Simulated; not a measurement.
# Fe/AgBr/Fe: conductance against the thickness of the layer, part 8 of 9

Wanted: T(E), the conductance and its decay constant for Fe/AgBr/Fe. Both electrodes are Fe bcc(001) sqrt2 x sqrt2; the barrier is AgBr rock salt(001) (non-polar). In the first transport cell, after relaxation, the nearest pair of electrode and barrier is Fe–Br at 2.65 Å, along the normal, at the lower face and Fe–Br at 2.65 Å, along the normal, at the upper one. All share a net of side 4.13 Å, which strains the lower electrode by +3.2 % and the barrier by +0.0 %, against typed lattice constants near PBE's. The first steps treat the bulk electrodes alone.

PBE DFT, plane waves, PAW files (the session's first sound run).

So far. Step 8 (Conductance with antiparallel moments, 58 atoms …): G = 2.1e13 S/m² (1/G = 0.0476 Ω µm²), 0.64 times the parallel value. The largest error estimate is 45 %, from the leads' potential steps. In the worse lead the potential repeats within 73 meV, which the program flags as too much for a lead, so G carries that doubt. Step 9 (Conductance on a fine mesh, atomic planes in the …): G = 6.5e12 S/m² (1/G = 0.154 Ω µm²), 0.20 times the step before of this kind.

### Step 11. Antiparallel alignment, atomic planes in the barrier 4, gap between the electrodes 14.27 Å

Level of this step: PBE DFT, plane waves, PAW files; ballistic transmission by layer matching between semi-infinite leads.

The antiparallel state for this cell.

Contents of input.yaml:

```yaml
crystal:
  lattice:
    - [4.13, 0.0, 0.0]
    - [0.0, 4.13, 0.0]
    - [0.0, 0.0, 61.1035819784]
  atoms:
    - { symbol: Fe, position: [0.0, 0.0, 0.1145595687], spin: 2.4 }
    - { symbol: Fe, position: [0.5, 0.5, 0.1145595687], spin: 2.4 }
    - { symbol: Fe, position: [0.5, 0.0, 0.137029794], spin: 2.4 }
    - { symbol: Fe, position: [0.0, 0.5, 0.137029794], spin: 2.4 }
    - { symbol: Fe, position: [0.0, 0.0, 0.1595000193], spin: 2.4 }
    - { symbol: Fe, position: [0.5, 0.5, 0.1595000193], spin: 2.4 }
    - { symbol: Fe, position: [0.5, 0.0, 0.1819702446], spin: 2.4 }
    - { symbol: Fe, position: [0.0, 0.5, 0.1819702446], spin: 2.4 }
    - { symbol: Fe, position: [0.0, 0.0, 0.2044404698], spin: 2.4 }
    - { symbol: Fe, position: [0.5, 0.5, 0.2044404698], spin: 2.4 }
    - { symbol: Fe, position: [0.5, 0.0, 0.2269106951], spin: 2.4 }
    - { symbol: Fe, position: [0.0, 0.5, 0.2269106951], spin: 2.4 }
    - { symbol: Fe, position: [0.0, 0.0, 0.2493809204], spin: 2.4 }
    - { symbol: Fe, position: [0.5, 0.5, 0.2493809204], spin: 2.4 }
    - { symbol: Fe, position: [0.5, 0.0, 0.2718511457], spin: 2.4 }
    - { symbol: Fe, position: [0.0, 0.5, 0.2718511457], spin: 2.4 }
    - { symbol: Fe, position: [0.0, 0.0, 0.2943213709], spin: 2.4 }
    - { symbol: Fe, position: [0.5, 0.5, 0.2943213709], spin: 2.4 }
    - { symbol: Fe, position: [0.5, 0.0, 0.3167915962], spin: 2.4 }
    - { symbol: Fe, position: [0.0, 0.5, 0.3167915962], spin: 2.4 }
    - { symbol: Fe, position: [0.0, 0.0, 0.3392618215], spin: 2.4 }
    - { symbol: Fe, position: [0.5, 0.5, 0.3392618215], spin: 2.4 }
    - { symbol: Fe, position: [0.5, 0.0, 0.3617320467], spin: 2.4 }
    - { symbol: Fe, position: [0.0, 0.5, 0.3617320467], spin: 2.4 }
    - { symbol: Fe, position: [0.0, 0.0, 0.3843287559], spin: 2.4 }
    - { symbol: Fe, position: [0.5, 0.5, 0.3821557777], spin: 2.4 }
    - { symbol: Br, position: [0.0, 0.0, 0.4277332006] }
    - { symbol: Ag, position: [0.5, 0.5, 0.4261625451] }
    - { symbol: Br, position: [0.5, 0.5, 0.4756493104] }
    - { symbol: Ag, position: [0.0, 0.0, 0.4756493153] }
    - { symbol: Br, position: [0.0, 0.0, 0.5243507522] }
    - { symbol: Ag, position: [0.5, 0.5, 0.5243507571] }
    - { symbol: Br, position: [0.5, 0.5, 0.572266885] }
    - { symbol: Ag, position: [0.0, 0.0, 0.5738375079] }
    - { symbol: Fe, position: [0.5, 0.5, 0.6156712597], spin: -2.4 }
    - { symbol: Fe, position: [0.0, 0.0, 0.6178442122], spin: -2.4 }
    - { symbol: Fe, position: [0.0, 0.5, 0.6382679533], spin: -2.4 }
    - { symbol: Fe, position: [0.5, 0.0, 0.6382679533], spin: -2.4 }
    - { symbol: Fe, position: [0.5, 0.5, 0.6607381785], spin: -2.4 }
    - { symbol: Fe, position: [0.0, 0.0, 0.6607381785], spin: -2.4 }
    - { symbol: Fe, position: [0.0, 0.5, 0.6832084038], spin: -2.4 }
    - { symbol: Fe, position: [0.5, 0.0, 0.6832084038], spin: -2.4 }
    - { symbol: Fe, position: [0.5, 0.5, 0.7056786291], spin: -2.4 }
    - { symbol: Fe, position: [0.0, 0.0, 0.7056786291], spin: -2.4 }
    - { symbol: Fe, position: [0.0, 0.5, 0.7281488543], spin: -2.4 }
    - { symbol: Fe, position: [0.5, 0.0, 0.7281488543], spin: -2.4 }
    - { symbol: Fe, position: [0.5, 0.5, 0.7506190796], spin: -2.4 }
    - { symbol: Fe, position: [0.0, 0.0, 0.7506190796], spin: -2.4 }
    - { symbol: Fe, position: [0.0, 0.5, 0.7730893049], spin: -2.4 }
    - { symbol: Fe, position: [0.5, 0.0, 0.7730893049], spin: -2.4 }
    - { symbol: Fe, position: [0.5, 0.5, 0.7955595302], spin: -2.4 }
    - { symbol: Fe, position: [0.0, 0.0, 0.7955595302], spin: -2.4 }
    - { symbol: Fe, position: [0.0, 0.5, 0.8180297554], spin: -2.4 }
    - { symbol: Fe, position: [0.5, 0.0, 0.8180297554], spin: -2.4 }
    - { symbol: Fe, position: [0.5, 0.5, 0.8404999807], spin: -2.4 }
    - { symbol: Fe, position: [0.0, 0.0, 0.8404999807], spin: -2.4 }
    - { symbol: Fe, position: [0.0, 0.5, 0.862970206], spin: -2.4 }
    - { symbol: Fe, position: [0.5, 0.0, 0.862970206], spin: -2.4 }
    - { symbol: Fe, position: [0.5, 0.5, 0.8854404313], spin: -2.4 }
    - { symbol: Fe, position: [0.0, 0.0, 0.8854404313], spin: -2.4 }
magnetization:
  spin_polarized: true
kpoints:
  mp_grid: { grid: [8, 8, 1] }
scf:
  occupations: { method: fermi_dirac, width: 0.1 }
  max_iter: 150
hamiltonian:
  xc: pbe
output:
  transmission:
    kmesh: [18, 18]
    e_range: [-0.26, 0.27]
    de: 0.0375
    leads: [[10, 12], [46, 48]]
```

Run with:

```
$ dft run input.yaml --threads 8 --pin off --max-ram 40960MiB --backend cuda --events-out ev --progress --plain --runs-dir out
```

Numbers of over 12 decimals in the logs are rounded to 6 here.

Output:

```text
[...]
Crystal: 60 atoms, lattice volume = 1042.238 Å³
Basis set: ecut = 420 eV, 20285 PW (Γ)
Bands: 637, of which v1, the nominal top of the filled ones, is band 468 counted from 1 (467 counted from 0)
Symmetry: 8 space group operations
[...]
k-points: 15 of 64
[...]
Starting moments: Σ|m| = 124.8 μB on 52 of 60 sites
[...]
--- Transmission ---
  basis      : 145 plane waves across, 52 finite elements along
  points     : 55, standing for a mesh of 18 x 18
[...]
filled         : 18.6 meV over the level at which it is neutral
    channels       : 4.203704e0 up, 1.956790e0 down
[...]
filled         : 15.9 meV over the level at which it is neutral
    channels       : 1.932099e0 up, 4.253086e0 down
[...]
junction   : crystal 0 to crystal 1, 14.55 to 45.18 Å
    transmission   : 4.671068e-3 up, 4.678032e-3 down
[...]
resistance     : 4.2588e-1 Ω µm² beyond half of each lead's own
[key lines of the parts left out:]
SCF converged after 21 iterations
```

Wall time 3.4 min (1 × NVIDIA GB200 with 8 threads of Arm Neoverse V2, shared host); peak memory 3 GiB; 22 min of CPU time.

Each spin. Table of transmission, zone mean by energy, zero at the Fermi level:

```csv
energy (eV),"transmission, up","transmission, down"
-0.260,0.00789,0.00787
-0.223,0.00740,0.00726
-0.185,0.00854,0.00829
-0.147,0.00445,0.00437
-0.110,0.00379,0.00367
-0.072,0.00241,0.00260
-0.035,0.00500,0.00497
0.003,0.00467,0.00468
0.040,0.00648,0.00641
0.077,0.00649,0.00636
0.115,0.00749,0.00756
0.152,0.0157,0.0142
0.190,0.0105,0.0105
0.228,0.0153,0.0144
0.265,0.0125,0.0125
```

G = 2.3e12 S/m² (1/G = 0.427 Ω µm²), 0.36 times the parallel value, a change inside the error estimates. The largest error estimate is 1414 %, from the leads' potential steps. In the worse lead the potential repeats within 73 meV, which the program flags as too much for a lead, so G carries that doubt.

### Step 12. Side by side

Times are for 1 × NVIDIA GB200 with 8 threads of Arm Neoverse V2, shared host. Results by setting:

```csv
no.,gap between the electrodes (Å),junction conductance (S/m²),time,memory (GiB)
1,8.32,3.27e13,3 min,2.8
2,11.29,2.10e13,3.2 min,3.0
3,14.27,2.34e12,3.4 min,3.0
```

### Step 13. Fit against thickness

This step: Fit of the logarithm of the conductance against the barrier's thickness, from PBE DFT, plane waves, PAW files.

No new run: the logarithm is fitted against the thickness.

Numbers from this step:

```
decay constant of the conductance : 0.35 Å⁻¹
r.m.s. misfit of ln G             : 0.27
```

From the end points alone, β = ln(5.21e+13 / 6.5e+12) / 5.95 Å = 2.08 / 5.95 Å = 0.35 Å⁻¹. One end point carries an error estimate of 236 %; a factor of 3.4 on it would move β by 0.20 Å⁻¹.

### Step 14. Magnetoresistance

This step: Tunnel magnetoresistance from the conductances of both alignments, PBE DFT, plane waves, PAW files.

No new run: the two alignments are divided.

Tmr, by row:

```csv
gap (Å),G parallel (S/m²),G antiparallel (S/m²),TMR (%)
8.317,5.21e13,3.27e13,59.66
11.29,3.27e13,2.10e13,55.83
14.27,6.50e12,2.34e12,177.5
```

### Step 15. A check of the settings, 58 atoms

This step: PBE DFT, plane waves, PAW files; ballistic transmission by layer matching between semi-infinite leads; changed: hamiltonian.hubbard = {"sites": [{"species": "Ag", "l": "d", "u_eff": 6.0}], "double_counting": "fll"}, scf.occupations.method = "cold", scf.occupations.width = 0.025, scf.eigensolver.kind = "davidson", basis.precision = "f64".

System of this step: Fe/AgBr/Fe. The cell holds 58 atoms: 52 Fe, 3 Br and 3 Ag. Its edges and angles: a = 4.130 Å, b = 4.130 Å, c = 58.128 Å, α = 90.0°, β = 90.0°, γ = 90.0°. Regions: left electrode, 26 atoms (26 Fe); barrier, 6 atoms (3 Br and 3 Ag); right electrode, 26 atoms (26 Fe). Vacuum lies along c.

This run repeats an earlier one, its twin (the spectrum run, 3 atomic planes between the electrodes), with six settings changed (scf.occupations.method, scf.occupations.width, scf.eigensolver.kind, hamiltonian.hubbard.sites, hamiltonian.hubbard.double_counting, basis.precision; files written aside). It is meant to test how the run responds to these settings. Where the input is shown as a difference, that is against the step before, not the twin.

Contents of input.yaml:

```yaml
crystal:
  lattice:
    - [4.13, 0.0, 0.0]
    - [0.0, 4.13, 0.0]
    - [0.0, 0.0, 58.127749437]
  atoms:
    - { symbol: Fe, position: [0.0, 0.0, 0.1204244112], spin: 2.4 }
    - { symbol: Fe, position: [0.5, 0.5, 0.1204244112], spin: 2.4 }
    - { symbol: Fe, position: [0.5, 0.0, 0.1440449929], spin: 2.4 }
    - { symbol: Fe, position: [0.0, 0.5, 0.1440449929], spin: 2.4 }
    - { symbol: Fe, position: [0.0, 0.0, 0.1676655745], spin: 2.4 }
    - { symbol: Fe, position: [0.5, 0.5, 0.1676655745], spin: 2.4 }
    - { symbol: Fe, position: [0.5, 0.0, 0.1912861562], spin: 2.4 }
    - { symbol: Fe, position: [0.0, 0.5, 0.1912861562], spin: 2.4 }
    - { symbol: Fe, position: [0.0, 0.0, 0.2149067378], spin: 2.4 }
    - { symbol: Fe, position: [0.5, 0.5, 0.2149067378], spin: 2.4 }
    - { symbol: Fe, position: [0.5, 0.0, 0.2385273195], spin: 2.4 }
    - { symbol: Fe, position: [0.0, 0.5, 0.2385273195], spin: 2.4 }
    - { symbol: Fe, position: [0.0, 0.0, 0.2621479011], spin: 2.4 }
    - { symbol: Fe, position: [0.5, 0.5, 0.2621479011], spin: 2.4 }
    - { symbol: Fe, position: [0.5, 0.0, 0.2857684828], spin: 2.4 }
    - { symbol: Fe, position: [0.0, 0.5, 0.2857684828], spin: 2.4 }
    - { symbol: Fe, position: [0.0, 0.0, 0.3093890644], spin: 2.4 }
    - { symbol: Fe, position: [0.5, 0.5, 0.3093890644], spin: 2.4 }
    - { symbol: Fe, position: [0.5, 0.0, 0.3330096461], spin: 2.4 }
    - { symbol: Fe, position: [0.0, 0.5, 0.3330096461], spin: 2.4 }
    - { symbol: Fe, position: [0.0, 0.0, 0.3566302278], spin: 2.4 }
    - { symbol: Fe, position: [0.5, 0.5, 0.3566302278], spin: 2.4 }
    - { symbol: Fe, position: [0.5, 0.0, 0.3802508094], spin: 2.4 }
    - { symbol: Fe, position: [0.0, 0.5, 0.3802508094], spin: 2.4 }
    - { symbol: Fe, position: [0.0, 0.0, 0.4040043503], spin: 2.4 }
    - { symbol: Fe, position: [0.5, 0.5, 0.4017201271], spin: 2.4 }
    - { symbol: Br, position: [0.0, 0.0, 0.4496308724] }
    - { symbol: Ag, position: [0.5, 0.5, 0.4479798076] }
    - { symbol: Br, position: [0.5, 0.5, 0.5000000329] }
    - { symbol: Ag, position: [0.0, 0.0, 0.5000000381] }
    - { symbol: Br, position: [0.0, 0.0, 0.5503692177] }
    - { symbol: Ag, position: [0.5, 0.5, 0.5520202481] }
    - { symbol: Fe, position: [0.0, 0.0, 0.5959956662], spin: 2.4 }
    - { symbol: Fe, position: [0.5, 0.5, 0.5982798623], spin: 2.4 }
    - { symbol: Fe, position: [0.5, 0.0, 0.6197491906], spin: 2.4 }
    - { symbol: Fe, position: [0.0, 0.5, 0.6197491906], spin: 2.4 }
    - { symbol: Fe, position: [0.0, 0.0, 0.6433697722], spin: 2.4 }
    - { symbol: Fe, position: [0.5, 0.5, 0.6433697722], spin: 2.4 }
    - { symbol: Fe, position: [0.5, 0.0, 0.6669903539], spin: 2.4 }
    - { symbol: Fe, position: [0.0, 0.5, 0.6669903539], spin: 2.4 }
    - { symbol: Fe, position: [0.0, 0.0, 0.6906109356], spin: 2.4 }
    - { symbol: Fe, position: [0.5, 0.5, 0.6906109356], spin: 2.4 }
    - { symbol: Fe, position: [0.5, 0.0, 0.7142315172], spin: 2.4 }
    - { symbol: Fe, position: [0.0, 0.5, 0.7142315172], spin: 2.4 }
    - { symbol: Fe, position: [0.0, 0.0, 0.7378520989], spin: 2.4 }
    - { symbol: Fe, position: [0.5, 0.5, 0.7378520989], spin: 2.4 }
    - { symbol: Fe, position: [0.5, 0.0, 0.7614726805], spin: 2.4 }
    - { symbol: Fe, position: [0.0, 0.5, 0.7614726805], spin: 2.4 }
    - { symbol: Fe, position: [0.0, 0.0, 0.7850932622], spin: 2.4 }
    - { symbol: Fe, position: [0.5, 0.5, 0.7850932622], spin: 2.4 }
    - { symbol: Fe, position: [0.5, 0.0, 0.8087138438], spin: 2.4 }
    - { symbol: Fe, position: [0.0, 0.5, 0.8087138438], spin: 2.4 }
    - { symbol: Fe, position: [0.0, 0.0, 0.8323344255], spin: 2.4 }
    - { symbol: Fe, position: [0.5, 0.5, 0.8323344255], spin: 2.4 }
    - { symbol: Fe, position: [0.5, 0.0, 0.8559550071], spin: 2.4 }
    - { symbol: Fe, position: [0.0, 0.5, 0.8559550071], spin: 2.4 }
    - { symbol: Fe, position: [0.0, 0.0, 0.8795755888], spin: 2.4 }
    - { symbol: Fe, position: [0.5, 0.5, 0.8795755888], spin: 2.4 }
magnetization:
  spin_polarized: true
kpoints:
  mp_grid: { grid: [8, 8, 1] }
scf:
  occupations: { method: cold, width: 0.025 }
  max_iter: 150
  eigensolver: { kind: davidson }
hamiltonian:
  xc: pbe
  hubbard: { sites: [{ species: Ag, l: d, u_eff: 6.0 }], double_counting: fll }
output:
  transmission:
    kmesh: [8, 8]
    e_range: [-4, 2]
    de: 0.1
    leads: [[10, 12], [44, 46]]
  dos: { projected: true, e_range: [-6, 5], de: 0.05 }
  write_potential: true
  write_density: true
  volumetric_format: npy
basis:
  precision: f64
```

Output:

```text
Warning: the atoms were moved onto the symmetric positions of the space group found under crystal.symmetry.tolerance 1.0e-5 (fractional; no operation is sought that the atoms, as they stand in a round, miss by more than twice it, and no atom is moved by as much as it), and the run uses the moved positions. Before a round's move an operation carried an atom to 4.79e-6 Å from where it should land, the largest such dist [...]
Fe: projections on atomic orbitals take those of the free atom [Ne] 3s2 3p6 3d6 4s2, of charge +0.00 (hamiltonian.pseudopotentials.projection_atoms); the dataset's partial waves leave at most 1.1e-6 of an orbital's norm unspanned inside its sphere
Br: projections on atomic orbitals take those of the free atom [Ar 3d10] 4s2 4p5, of charge +0.00 (hamiltonian.pseudopotentials.projection_atoms); the dataset's partial waves leave at most 2.8e-6 of an orbital's norm unspanned inside its sphere
Ag: projections on atomic orbitals take those of the free atom [Ar 3d10] 4s2 4p6 4d10 5s1, of charge +0.00 (hamiltonian.pseudopotentials.projection_atoms); the dataset's partial waves leave at most 1.2e-5 of an orbital's norm unspanned inside its sphere
Engine: dft, aarch64-unknown-linux-gnu
Pseudopotentials: kind: paw
[...]
SCF 1 converged in 146 iterations: F = -264097.111900 eV  dr2 = 3.92e-8
[...]
SCF converged after 146 iterations
[...]
Occupation matrices written to <dir>
```

Wall time 5.1 min (1 × NVIDIA GB200 with 8 threads); peak memory 11 GiB.

The run ended with an error after its SCF cycle had converged; no result of it is taken.

[end of part 8 of 9]

[Logs are printed without paths, hosts, clocks, repeated set-up lines and the standing remarks that a program may print on its own settings, such as how far it seeks lower states.]

[Hosts, paths, dates, database ids (printed as entryN), source tags and the programs' standing remarks are cut or masked in the printed files.]
